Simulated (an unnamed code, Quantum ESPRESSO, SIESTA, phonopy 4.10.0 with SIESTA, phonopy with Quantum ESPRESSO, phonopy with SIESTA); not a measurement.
# InSnH3 (Pm-3m): converging finite-displacement phonons, part 2 of 3

Which setting is enough for the force constants of InSnH3 (Pm-3m)?

Quantum ESPRESSO 7.5; DFT LDA, plane waves, GBRV ultrasoft pseudopotentials (first level; the others are named where they enter).

So far, highest optical zone-centre mode (no LO-TO term) (cm⁻¹): step 5 (force constants by phonopy, Quantum ESPRESSO LDA (own cell)) 371.

The structure was built from a prototype and need not be the compound's stable phase.

## 7. From forces to phonons, shift 0.02 Å

Level of this step: DFT LDA, numerical atomic orbitals (DZP), PseudoDojo norm-conserving pseudopotentials converted to PSML (phonopy 4.10.0 with SIESTA).

File phonons.py:

```python
import numpy as np
import phonopy

ph = phonopy.load('phonopy_disp.yaml', produce_fc=False, is_nac=False)
f = np.load('forces.npy')
ph.forces = f - f.mean(axis=1, keepdims=True)
ph.produce_force_constants()
ph.symmetrize_force_constants()
ph.run_qpoints([[0, 0, 0]])
print('THz', np.round(ph.qpoints.frequencies[0], 3))
ph.set_irreps([0, 0, 0], degeneracy_tolerance=0.05)
ph.show_irreps()
```

Started as:

```bash
$ python phonons.py
```

The program printed:

```text
THz [-0.    -0.     0.     1.591  1.591  1.591  4.61   4.61   4.61   8.395
  8.395  8.395 10.219 10.219 10.219]

-------------------------------
  Irreducible representations
-------------------------------
q-point: [0. 0. 0.]
Point group: m-3m
Point group at q-point: m-3m

Original rotation matrices:

     1         2         3         4         5         6
 --------  --------  --------  --------  --------  --------
  1  0  0  -1  0  0   0 -1  0   0  1  0  -1  0  0   1  0  0
  0  1  0   0 -1  0   1  0  0  -1  0  0   0 -1  0   0  1  0
  0  0  1   0  0 -1   0  0  1   0  0 -1   0  0  1   0  0 -1

     7         8         9        10        11        12
 --------  --------  --------  --------  --------  --------
[...]
13        14        15        16        17        18
 --------  --------  --------  --------  --------  --------
[...]
37        38        39        40        41        42
[...]
43        44        45        46        47        48
[...]
Transformation matrix:

 1.000  0.000  0.000
 0.000  1.000  0.000
[...]
C2        sgd       C3        S6        C4        S4
[...]
C3        S6        C2        sgd       C3        S6
[...]
C4        S4        C3        S6        C4        S4
[...]
C3        S6        C2        sgd       C3        S6
 --------  --------  --------  --------  --------  --------
[...]
C2        sgd       C3        S6        C4        S4
 --------  --------  --------  --------  --------  --------
[...]
0  0 -1   0  0  1   0  0 -1   0  0  1   0  0 -1   0  0  1
  0 -1  0   0  1  0  -1  0  0   1  0  0   0  1  0   0 -1  0

Character table:

  1 (  -0.000): T1u
    ( 3,   0.0) ( 3, 180.0) ( 1,   0.0) ( 1, 180.0) ( 1, 180.0) ( 1,   0.0)
    ( 1,   0.0) ( 1, 180.0) ( 1, 180.0) ( 1,   0.0) ( 1, 180.0) ( 1,   0.0)
    ( 1, 180.0) ( 1,   0.0) ( 1, 180.0) ( 1,   0.0) ( 0,   0.0) ( 0,   0.0)
[...]
4 (   1.591): T1u
[...]
7 (   4.610): T1u
[...]
10 (   8.395): T2u
[...]
13 (  10.219): T1u
[...]
( 0,   0.0) ( 0,   0.0) ( 1, 180.0) ( 1,   0.0) ( 0,   0.0) ( 0,   0.0)
    ( 1, 180.0) ( 1,   0.0) ( 0,   0.0) ( 0,   0.0) ( 1,   0.0) ( 1, 180.0)
```

The highest optical mode goes from 371 cm⁻¹ in the first run to 341 cm⁻¹ in the same cell.

## 8. The two compared: Quantum ESPRESSO LDA GBRV ultrasoft 40 (own cell) and SIESTA LDA DZP, shift 0.02 A

Both runs label their modes, so like is set beside like.

Numbers from this step:

```
root-mean-square difference : 44.18 cm⁻¹
largest difference          : 80.16 cm⁻¹
```

Optical modes, paired by symmetry label. Frequencies side by side, by row:

```tsv
q (reciprocal lattice)	mode	Quantum ESPRESSO LDA GBRV ultrasoft 40 (own cell) (cm⁻¹)	SIESTA LDA DZP, shift 0.02 A (cm⁻¹)
0 0 0	4	67.41	53.07
0 0 0	5	67.41	53.07
0 0 0	6	67.41	53.07
0 0 0	7	233.9	153.8
0 0 0	8	233.9	153.8
0 0 0	9	233.9	153.8
0 0 0	10	295.7	280
0 0 0	11	295.7	280
0 0 0	12	295.7	280
0 0 0	13	371.4	340.9
0 0 0	14	371.4	340.9
0 0 0	15	371.4	340.9
```

The largest difference on the solved modes is 80.2 cm⁻¹, 22 % of the first level's highest frequency, on a mode that goes from 234 to 154 cm⁻¹.

## 9. Displaced cells, shift 0.001 Å

File forces.py:

```python
import os
import numpy as np
from ase.io import read, write
from ase.units import Rydberg
from ase.calculators.siesta import Siesta
from ase.calculators.siesta.parameters import Species
from glob import glob

def calculator(label):
    return Siesta(label='siesta', directory=label, command='mpirun -n 4 siesta < PREFIX.fdf > PREFIX.out', xc='PW92', basis_set='DZP',
                  energy_shift=0.02 * Rydberg, mesh_cutoff=800 * Rydberg, spin='non-polarized', pseudo_path=os.path.abspath('pseudo'), symlink_pseudos=True,
                  species=[Species(symbol=e, basis_set='DZP', pseudopotential=e + '.psml') for e in ['In', 'Sn', 'H']],
                  fdf_arguments={'kgrid.MonkhorstPack': ['10 0 0 0.0', '0 10 0 0.0', '0 0 10 0.0'], 'SCF.DM.Tolerance': 1e-6, 'MaxSCFIterations': 200, 'SCF.MustConverge': True,
                                 'ElectronicTemperature': '0.1 eV', 'SCF.Mixer.Weight': 0.2, 'SCF.Mixer.History': 8, 'Diag.ParallelOverK': True,
                                 'Grid.CellSampling': ['0.5 0.5 0.0', '0.5 0.0 0.5', '0.0 0.5 0.5']})

forces = []
for name in sorted(glob('POSCAR-*')):
    atoms = read(name, format='vasp')
    atoms.calc = calculator(name.replace('POSCAR', 'disp'))
    forces.append(atoms.get_forces())
    print(name, 'energy', round(atoms.get_potential_energy(), 6), 'eV  largest force', round(float(abs(forces[-1]).max()), 5), 'eV/A', flush=True)
np.save('forces.npy', np.array(forces))
```

File POSCAR:

```
In Sn H 
 1.0000000000000000
     4.0813071999999986    0.0000000000000000    0.0000000000000000
     0.0000000000000000    4.0813071999999986    0.0000000000000000
     0.0000000000000000    0.0000000000000000    4.0813071999999986
 In  Sn  H  
   1   1   3
Direct
  0.0000000000000000  0.0000000000000000  0.0000000000000000
  0.5000000000000000  0.5000000000000000  0.5000000000000000
  0.5000000000000000  0.5000000000000000  0.0000000000000000
  0.5000000000000000  0.0000000000000000  0.5000000000000000
  0.0000000000000000  0.5000000000000000  0.5000000000000000
```

File displace.py:

```python
import phonopy
from phonopy.interface.calculator import read_crystal_structure, write_supercells_with_displacements

cell, info = read_crystal_structure('POSCAR', interface_mode='vasp')
ph = phonopy.Phonopy(cell, supercell_matrix=[1, 1, 1], primitive_matrix='P')
ph.generate_displacements(distance=0.001)
write_supercells_with_displacements('vasp', ph.supercell, ph.supercells_with_displacements)
ph.save('phonopy_disp.yaml')
print(len(ph.supercells_with_displacements), 'displaced supercells of', len(ph.supercell), 'atoms')
```

Started as:

```bash
$ python displace.py
$ python forces.py
```

The program printed:

```text
POSCAR-001 energy -3982.639627 eV  largest force 0.00174 eV/A
POSCAR-002 energy -3982.639627 eV  largest force 0.00253 eV/A
POSCAR-003 energy -3982.639627 eV  largest force 0.00028 eV/A
```

The largest force components lie between 2.8e-4 and 0.0025 eV/Å; forces this small want a tight SCF. The forces don't sum to zero: up to 1.4e-4 eV/Å is left over, a ripple of the grid that the frequencies inherit.

## 10. From forces to phonons, shift 0.001 Å

phonons.py is that of step 7.

Started as:

```bash
$ python phonons.py
```

The program printed:

```text
THz [-0.    -0.     0.     1.652  1.652  1.652  5.124  5.124  5.124  9.151
  9.151  9.151 10.601 10.601 10.601]

-------------------------------
  Irreducible representations
-------------------------------
q-point: [0. 0. 0.]
Point group: m-3m
Point group at q-point: m-3m

Original rotation matrices:

     1         2         3         4         5         6
 --------  --------  --------  --------  --------  --------
  1  0  0  -1  0  0   0 -1  0   0  1  0  -1  0  0   1  0  0
  0  1  0   0 -1  0   1  0  0  -1  0  0   0 -1  0   0  1  0
  0  0  1   0  0 -1   0  0  1   0  0 -1   0  0  1   0  0 -1

     7         8         9        10        11        12
 --------  --------  --------  --------  --------  --------
[...]
13        14        15        16        17        18
 --------  --------  --------  --------  --------  --------
[...]
37        38        39        40        41        42
[...]
43        44        45        46        47        48
[...]
Transformation matrix:

 1.000  0.000  0.000
 0.000  1.000  0.000
[...]
C2        sgd       C3        S6        C4        S4
[...]
C3        S6        C2        sgd       C3        S6
[...]
C4        S4        C3        S6        C4        S4
[...]
C3        S6        C2        sgd       C3        S6
 --------  --------  --------  --------  --------  --------
[...]
C2        sgd       C3        S6        C4        S4
 --------  --------  --------  --------  --------  --------
[...]
0  0 -1   0  0  1   0  0 -1   0  0  1   0  0 -1   0  0  1
  0 -1  0   0  1  0  -1  0  0   1  0  0   0  1  0   0 -1  0

Character table:

  1 (  -0.000): T1u
    ( 3,   0.0) ( 3, 180.0) ( 1,   0.0) ( 1, 180.0) ( 1, 180.0) ( 1,   0.0)
    ( 1,   0.0) ( 1, 180.0) ( 1, 180.0) ( 1,   0.0) ( 1, 180.0) ( 1,   0.0)
    ( 1, 180.0) ( 1,   0.0) ( 1, 180.0) ( 1,   0.0) ( 0,   0.0) ( 0,   0.0)
[...]
4 (   1.652): T1u
[...]
7 (   5.124): T1u
[...]
10 (   9.151): T2u
[...]
13 (  10.601): T1u
[...]
( 0,   0.0) ( 0,   0.0) ( 1, 180.0) ( 1,   0.0) ( 0,   0.0) ( 0,   0.0)
    ( 1, 180.0) ( 1,   0.0) ( 0,   0.0) ( 0,   0.0) ( 1,   0.0) ( 1, 180.0)
```

The highest optical mode goes from 371 cm⁻¹ in the first run to 354 cm⁻¹ in the same cell.

## 11. The two compared: Quantum ESPRESSO LDA GBRV ultrasoft 40 (own cell) and SIESTA LDA DZP, shift 0.001 A

Worked out from the results:

* root-mean-square difference: 33.65 cm⁻¹
* largest difference: 63.01 cm⁻¹

Optical modes, paired by symmetry label. Frequencies side by side, by row:

```tsv
q (reciprocal lattice)	mode	Quantum ESPRESSO LDA GBRV ultrasoft 40 (own cell) (cm⁻¹)	SIESTA LDA DZP, shift 0.001 A (cm⁻¹)
0 0 0	4	67.41	55.12
0 0 0	5	67.41	55.12
0 0 0	6	67.41	55.12
0 0 0	7	233.9	170.9
0 0 0	8	233.9	170.9
0 0 0	9	233.9	170.9
0 0 0	10	295.7	305.3
0 0 0	11	295.7	305.3
0 0 0	12	295.7	305.3
0 0 0	13	371.4	353.6
0 0 0	14	371.4	353.6
0 0 0	15	371.4	353.6
```

The largest difference on the solved modes is 63.0 cm⁻¹, 17 % of the first level's highest frequency, on a mode that goes from 234 to 171 cm⁻¹.

## 12. Displaced cells, shift 0.005 Å

forces.py is that of step 9.

POSCAR is that of step 9.

Changes to displace.py since step 9:

```diff
@@ -5,3 +5,3 @@
 ph = phonopy.Phonopy(cell, supercell_matrix=[1, 1, 1], primitive_matrix='P')
-ph.generate_displacements(distance=0.001)
+ph.generate_displacements(distance=0.005)
 write_supercells_with_displacements('vasp', ph.supercell, ph.supercells_with_displacements)
```

Started as:

```bash
$ python displace.py
$ python forces.py
```

The program printed:

```text
POSCAR-001 energy -3982.63961 eV  largest force 0.0087 eV/A
POSCAR-002 energy -3982.639598 eV  largest force 0.01232 eV/A
POSCAR-003 energy -3982.639623 eV  largest force 0.00121 eV/A
```

The largest force components lie between 0.0012 and 0.012 eV/Å; forces this small want a tight SCF. The forces don't sum to zero: up to 4.8e-4 eV/Å is left over, a ripple of the grid that the frequencies inherit.

## 13. Force constants by phonopy, shift 0.005 Å

phonons.py is that of step 10.

Started as:

```bash
$ python phonons.py
```

The program printed:

```text
THz [-0.     0.     0.     1.738  1.738  1.738  5.023  5.023  5.023  8.432
  8.432  8.432 10.33  10.33  10.33 ]

-------------------------------
  Irreducible representations
-------------------------------
q-point: [0. 0. 0.]
Point group: m-3m
Point group at q-point: m-3m

Original rotation matrices:

     1         2         3         4         5         6
 --------  --------  --------  --------  --------  --------
  1  0  0  -1  0  0   0 -1  0   0  1  0  -1  0  0   1  0  0
  0  1  0   0 -1  0   1  0  0  -1  0  0   0 -1  0   0  1  0
  0  0  1   0  0 -1   0  0  1   0  0 -1   0  0  1   0  0 -1

     7         8         9        10        11        12
 --------  --------  --------  --------  --------  --------
[...]
13        14        15        16        17        18
 --------  --------  --------  --------  --------  --------
[...]
37        38        39        40        41        42
[...]
43        44        45        46        47        48
[...]
Transformation matrix:

 1.000  0.000  0.000
 0.000  1.000  0.000
[...]
C2        sgd       C3        S6        C4        S4
[...]
C3        S6        C2        sgd       C3        S6
[...]
C4        S4        C3        S6        C4        S4
[...]
C3        S6        C2        sgd       C3        S6
 --------  --------  --------  --------  --------  --------
[...]
C2        sgd       C3        S6        C4        S4
 --------  --------  --------  --------  --------  --------
[...]
0  0 -1   0  0  1   0  0 -1   0  0  1   0  0 -1   0  0  1
  0 -1  0   0  1  0  -1  0  0   1  0  0   0  1  0   0 -1  0

Character table:

  1 (  -0.000): T1u
    ( 3,   0.0) ( 3, 180.0) ( 1,   0.0) ( 1, 180.0) ( 1, 180.0) ( 1,   0.0)
    ( 1,   0.0) ( 1, 180.0) ( 1, 180.0) ( 1,   0.0) ( 1, 180.0) ( 1,   0.0)
    ( 1, 180.0) ( 1,   0.0) ( 1, 180.0) ( 1,   0.0) ( 0,   0.0) ( 0,   0.0)
[...]
4 (   1.738): T1u
[...]
7 (   5.023): T1u
[...]
10 (   8.432): T2u
[...]
13 (  10.330): T1u
[...]
( 0,   0.0) ( 0,   0.0) ( 1, 180.0) ( 1,   0.0) ( 0,   0.0) ( 0,   0.0)
    ( 1, 180.0) ( 1,   0.0) ( 0,   0.0) ( 0,   0.0) ( 1,   0.0) ( 1, 180.0)
```

The highest optical mode goes from 371 cm⁻¹ in the first run to 345 cm⁻¹ in the same cell.

## 14. The two compared: Quantum ESPRESSO LDA GBRV ultrasoft 40 (own cell) and SIESTA LDA DZP, shift 0.005 A

Numbers from this step:

```yaml
root_mean_square_difference: 36.82 cm⁻¹
largest_difference: 66.39 cm⁻¹
```

Optical modes, paired by symmetry label. Frequencies side by side, by row:

```tsv
q (reciprocal lattice)	mode	Quantum ESPRESSO LDA GBRV ultrasoft 40 (own cell) (cm⁻¹)	SIESTA LDA DZP, shift 0.005 A (cm⁻¹)
0 0 0	4	67.41	57.97
0 0 0	5	67.41	57.97
0 0 0	6	67.41	57.97
0 0 0	7	233.9	167.6
0 0 0	8	233.9	167.6
0 0 0	9	233.9	167.6
0 0 0	10	295.7	281.3
0 0 0	11	295.7	281.3
0 0 0	12	295.7	281.3
0 0 0	13	371.4	344.6
0 0 0	14	371.4	344.6
0 0 0	15	371.4	344.6
```

The largest difference on the solved modes is 66.4 cm⁻¹, 18 % of the first level's highest frequency, on a mode that goes from 234 to 168 cm⁻¹.

## 15. Forces on displaced atoms, shift 0.05 Å

forces.py is that of step 12.

POSCAR is that of step 12.

Changes to displace.py since step 12:

```diff
@@ -5,3 +5,3 @@
 ph = phonopy.Phonopy(cell, supercell_matrix=[1, 1, 1], primitive_matrix='P')
-ph.generate_displacements(distance=0.005)
+ph.generate_displacements(distance=0.05)
 write_supercells_with_displacements('vasp', ph.supercell, ph.supercells_with_displacements)
```

Started as:

```bash
$ python displace.py
$ python forces.py
```

The program printed:

```text
POSCAR-001 energy -3982.637685 eV  largest force 0.08762 eV/A
POSCAR-002 energy -3982.636471 eV  largest force 0.12834 eV/A
POSCAR-003 energy -3982.639276 eV  largest force 0.01232 eV/A
```

The largest force components lie between 0.012 and 0.13 eV/Å.

## 16. Force constants by phonopy, shift 0.05 Å

phonons.py is that of step 13.

Started as:

```bash
$ python phonons.py
```

The program printed:

```text
THz [-0.    -0.     0.     1.571  1.571  1.571  4.485  4.485  4.485  8.496
  8.496  8.496 10.287 10.287 10.287]

-------------------------------
  Irreducible representations
-------------------------------
q-point: [0. 0. 0.]
Point group: m-3m
Point group at q-point: m-3m

Original rotation matrices:

     1         2         3         4         5         6
 --------  --------  --------  --------  --------  --------
  1  0  0  -1  0  0   0 -1  0   0  1  0  -1  0  0   1  0  0
  0  1  0   0 -1  0   1  0  0  -1  0  0   0 -1  0   0  1  0
  0  0  1   0  0 -1   0  0  1   0  0 -1   0  0  1   0  0 -1

     7         8         9        10        11        12
 --------  --------  --------  --------  --------  --------
[...]
13        14        15        16        17        18
 --------  --------  --------  --------  --------  --------
[...]
37        38        39        40        41        42
[...]
43        44        45        46        47        48
[...]
Transformation matrix:

 1.000  0.000  0.000
 0.000  1.000  0.000
[...]
C2        sgd       C3        S6        C4        S4
[...]
C3        S6        C2        sgd       C3        S6
[...]
C4        S4        C3        S6        C4        S4
[...]
C3        S6        C2        sgd       C3        S6
 --------  --------  --------  --------  --------  --------
[...]
C2        sgd       C3        S6        C4        S4
 --------  --------  --------  --------  --------  --------
[...]
0  0 -1   0  0  1   0  0 -1   0  0  1   0  0 -1   0  0  1
  0 -1  0   0  1  0  -1  0  0   1  0  0   0  1  0   0 -1  0

Character table:

  1 (  -0.000): T1u
    ( 3,   0.0) ( 3, 180.0) ( 1,   0.0) ( 1, 180.0) ( 1, 180.0) ( 1,   0.0)
    ( 1,   0.0) ( 1, 180.0) ( 1, 180.0) ( 1,   0.0) ( 1, 180.0) ( 1,   0.0)
    ( 1, 180.0) ( 1,   0.0) ( 1, 180.0) ( 1,   0.0) ( 0,   0.0) ( 0,   0.0)
[...]
4 (   1.571): T1u
[...]
7 (   4.485): T1u
[...]
10 (   8.496): T2u
[...]
13 (  10.287): T1u
[...]
( 0,   0.0) ( 0,   0.0) ( 1, 180.0) ( 1,   0.0) ( 0,   0.0) ( 0,   0.0)
    ( 1, 180.0) ( 1,   0.0) ( 0,   0.0) ( 0,   0.0) ( 1,   0.0) ( 1, 180.0)
```

The highest optical mode goes from 371 cm⁻¹ in the first run to 343 cm⁻¹ in the same cell.

## 17. The two compared: Quantum ESPRESSO LDA GBRV ultrasoft 40 (own cell) and SIESTA LDA DZP, shift 0.05 A

Numbers from this step:

```yaml
root_mean_square_difference: 45.51 cm⁻¹
largest_difference: 84.33 cm⁻¹
```

Optical modes, paired by symmetry label. Frequencies side by side, by row:

```tsv
q (reciprocal lattice)	mode	Quantum ESPRESSO LDA GBRV ultrasoft 40 (own cell) (cm⁻¹)	SIESTA LDA DZP, shift 0.05 A (cm⁻¹)
0 0 0	4	67.41	52.42
0 0 0	5	67.41	52.42
0 0 0	6	67.41	52.42
0 0 0	7	233.9	149.6
0 0 0	8	233.9	149.6
0 0 0	9	233.9	149.6
0 0 0	10	295.7	283.4
0 0 0	11	295.7	283.4
0 0 0	12	295.7	283.4
0 0 0	13	371.4	343.1
0 0 0	14	371.4	343.1
0 0 0	15	371.4	343.1
```

The largest difference on the solved modes is 84.3 cm⁻¹, 23 % of the first level's highest frequency, on a mode that goes from 234 to 150 cm⁻¹.

## 18. Displaced cells, shift 0.1 Å

forces.py is that of step 15.

POSCAR is that of step 15.

Changes to displace.py since step 15:

```diff
@@ -5,3 +5,3 @@
 ph = phonopy.Phonopy(cell, supercell_matrix=[1, 1, 1], primitive_matrix='P')
-ph.generate_displacements(distance=0.05)
+ph.generate_displacements(distance=0.1)
 write_supercells_with_displacements('vasp', ph.supercell, ph.supercells_with_displacements)
```

Started as:

```bash
$ python displace.py
$ python forces.py
```

The program printed:

```text
POSCAR-001 energy -3982.631813 eV  largest force 0.17529 eV/A
POSCAR-002 energy -3982.626549 eV  largest force 0.28048 eV/A
POSCAR-003 energy -3982.638264 eV  largest force 0.0234 eV/A
```

The largest force components lie between 0.023 and 0.28 eV/Å.

## 19. From forces to phonons, shift 0.1 Å

phonons.py is that of step 16.

Started as:

```bash
$ python phonons.py
```

The program printed:

```text
THz [-0.    -0.     0.     2.209  2.209  2.209  6.911  6.911  6.911  8.197
  8.197  8.197 10.157 10.157 10.157]

-------------------------------
  Irreducible representations
-------------------------------
q-point: [0. 0. 0.]
Point group: m-3m
Point group at q-point: m-3m

Original rotation matrices:

     1         2         3         4         5         6
 --------  --------  --------  --------  --------  --------
  1  0  0  -1  0  0   0 -1  0   0  1  0  -1  0  0   1  0  0
  0  1  0   0 -1  0   1  0  0  -1  0  0   0 -1  0   0  1  0
  0  0  1   0  0 -1   0  0  1   0  0 -1   0  0  1   0  0 -1

     7         8         9        10        11        12
 --------  --------  --------  --------  --------  --------
[...]
13        14        15        16        17        18
 --------  --------  --------  --------  --------  --------
[...]
37        38        39        40        41        42
[...]
43        44        45        46        47        48
[...]
Transformation matrix:

 1.000  0.000  0.000
 0.000  1.000  0.000
[...]
C2        sgd       C3        S6        C4        S4
[...]
C3        S6        C2        sgd       C3        S6
[...]
C4        S4        C3        S6        C4        S4
[...]
C3        S6        C2        sgd       C3        S6
 --------  --------  --------  --------  --------  --------
[...]
C2        sgd       C3        S6        C4        S4
 --------  --------  --------  --------  --------  --------
[...]
0  0 -1   0  0  1   0  0 -1   0  0  1   0  0 -1   0  0  1
  0 -1  0   0  1  0  -1  0  0   1  0  0   0  1  0   0 -1  0

Character table:

  1 (  -0.000): T1u
    ( 3,   0.0) ( 3, 180.0) ( 1,   0.0) ( 1, 180.0) ( 1, 180.0) ( 1,   0.0)
    ( 1,   0.0) ( 1, 180.0) ( 1, 180.0) ( 1,   0.0) ( 1, 180.0) ( 1,   0.0)
    ( 1, 180.0) ( 1,   0.0) ( 1, 180.0) ( 1,   0.0) ( 0,   0.0) ( 0,   0.0)
[...]
4 (   2.209): T1u
[...]
7 (   6.911): T1u
[...]
10 (   8.197): T2u
[...]
13 (  10.157): T1u
[...]
( 0,   0.0) ( 0,   0.0) ( 1, 180.0) ( 1,   0.0) ( 0,   0.0) ( 0,   0.0)
    ( 1, 180.0) ( 1,   0.0) ( 0,   0.0) ( 0,   0.0) ( 1,   0.0) ( 1, 180.0)
```

The highest optical mode goes from 371 cm⁻¹ in the first run to 339 cm⁻¹ in the same cell.

## 20. Side by side: Quantum ESPRESSO LDA GBRV ultrasoft 40 (own cell) and SIESTA LDA DZP, shift 0.1 A

Numbers from this step:

```
root-mean-square difference : 20.05 cm⁻¹
largest difference          : 32.59 cm⁻¹
```

Optical modes, paired by symmetry label. Frequencies side by side, by row:

```tsv
q (reciprocal lattice)	mode	Quantum ESPRESSO LDA GBRV ultrasoft 40 (own cell) (cm⁻¹)	SIESTA LDA DZP, shift 0.1 A (cm⁻¹)
0 0 0	4	67.41	73.69
0 0 0	5	67.41	73.69
0 0 0	6	67.41	73.69
0 0 0	7	233.9	230.5
0 0 0	8	233.9	230.5
0 0 0	9	233.9	230.5
0 0 0	10	295.7	273.4
0 0 0	11	295.7	273.4
0 0 0	12	295.7	273.4
0 0 0	13	371.4	338.8
0 0 0	14	371.4	338.8
0 0 0	15	371.4	338.8
```

The largest difference on the solved modes is 32.6 cm⁻¹, 8.8 % of the first level's highest frequency, on a mode that goes from 371 to 339 cm⁻¹.

(Continued in part 3 of 3.)

[Host names and launcher messages were left out of these logs when they were recorded.]

[Logs are printed without paths, hosts, clocks, repeated set-up lines and the standing remarks that a program may print on its own settings, such as how far it seeks lower states.]

[Hosts, paths, dates, database ids (printed as entryN), source tags and the programs' standing remarks are cut or masked in the printed files.]
